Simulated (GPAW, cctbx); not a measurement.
## W under hydrostatic strain (PBE): the 011 structure factor

Question: how do the X-ray and electron structure factors of 011 follow the lattice constant, and does the bonding part keep its size?

W (Im-3m, 2 atoms in the cube) is run at 7 fixed lattice constants; settings at the smallest: PBE, 600 eV, 14×14×14 k-points, Fermi–Dirac width 0.1 eV. All densities: GPAW, PBE, all-electron density rebuilt from PAW, static atoms, no spin–orbit coupling; “free” means superposed spherical PBE atoms. F and V are absolute values.

| a (Å) | d (Å) | F free (e) | F crystal (e) | ΔF (e) | V free (V) | V crystal (V) | Δρ at the bond midpoint (e/Å³) |
| --- | --- | --- | --- | --- | --- | --- | --- |
| 3.0576 | 2.1620 | 120.36 | 120.11 | -0.25 | 20.718 | 20.905 | +0.05 |
| 3.1054 | 2.1958 | 120.86 | 120.60 | -0.26 | 20.026 | 20.221 | +0.06 |
| 3.1468 | 2.2251 | 121.29 | 121.02 | -0.28 | 19.453 | 19.653 | +0.05 |
| 3.1850 | 2.2521 | 121.67 | 121.39 | -0.28 | 18.943 | 19.148 | +0.05 |
| 3.2678 | 2.3107 | 122.48 | 122.17 | -0.30 | 17.898 | 18.112 | +0.05 |
| 3.3124 | 2.3422 | 122.90 | 122.58 | -0.31 | 17.368 | 17.585 | +0.05 |

**Problem.** Fit |V(011)| of the crystal against a and predict it at a = 3.2264 Å.

Take x = a − 3.2. Least squares by hand for |V| = A + B·x, n = 6: Σx = -0.12500, Σy = 115.6240, Σx² = 0.049513, Σxy = -3.0180. B = (nΣxy − ΣxΣy)/(nΣx² − (Σx)²) = -12.9860, A = (Σy − BΣx)/n = 19.0001. Residuals: +0.056, -0.008, -0.038, -0.047, -0.008, +0.045 V.

At x = 0.0264 the line gives 18.657 V.

A parabola through the same points has an x² coefficient of +6.0104 (r.m.s. residual 0.001, against 0.038 for the line) and gives 18.619 V.

The withheld run gives 18.620 V: the line misses by +0.037 and the parabola by -0.001 V, on a range of 3.320 V across the series. Its full row: a (Å) 3.2264, d (Å) 2.2814, F free (e) 122.08, F crystal (e) 121.79, ΔF (e) -0.29, V free (V) 18.410, V crystal (V) 18.620, Δρ at the bond midpoint (e/Å³) +0.05.

|V| falls by 0.414 V, or 2.2 %, for each per cent of expansion. The bonding part ΔF goes from -0.25 e at the smallest cell to -0.31 e at the largest, so it grows as the cell expands. In V it is worth +0.9 to +1.2 %.

Measured cost of this study's runs, whether or not they are used above (W), on shared hosts:

| program | run | level | atoms | k-mesh | cutoff | hardware | runs | wall time |
| --- | --- | --- | --- | --- | --- | --- | --- | --- |
| GPAW | SCF and density | PBE | 1 | 14×14×14 | 600 eV | 4 MPI ranks of Arm Neoverse V2 | 1 | 5.9 s |
| cctbx | structure factors | – | – | – | – | 1 thread of Arm Neoverse V2 | 5 | 0.24 to 0.28 s each |
| GPAW | SCF and density | PBE | 1 | 13×13×13 | 600 eV | 4 MPI ranks of Arm Neoverse V2 | 4 | 5.4 to 7 s each |
| GPAW | SCF and density | PBE | 1 | 13×13×13 | 600 eV | 4 MPI ranks of Intel Xeon at 2.50GHz (Skylake/Cascade Lake) | 2 | 16 to 17 s each |
| cctbx | structure factors | – | – | – | – | 1 thread of Intel Xeon at 2.50GHz (Skylake/Cascade Lake) | 2 | 0.68 to 0.82 s each |

Each time is that of one step. Some steps read the files of earlier runs, which need not all be listed here.
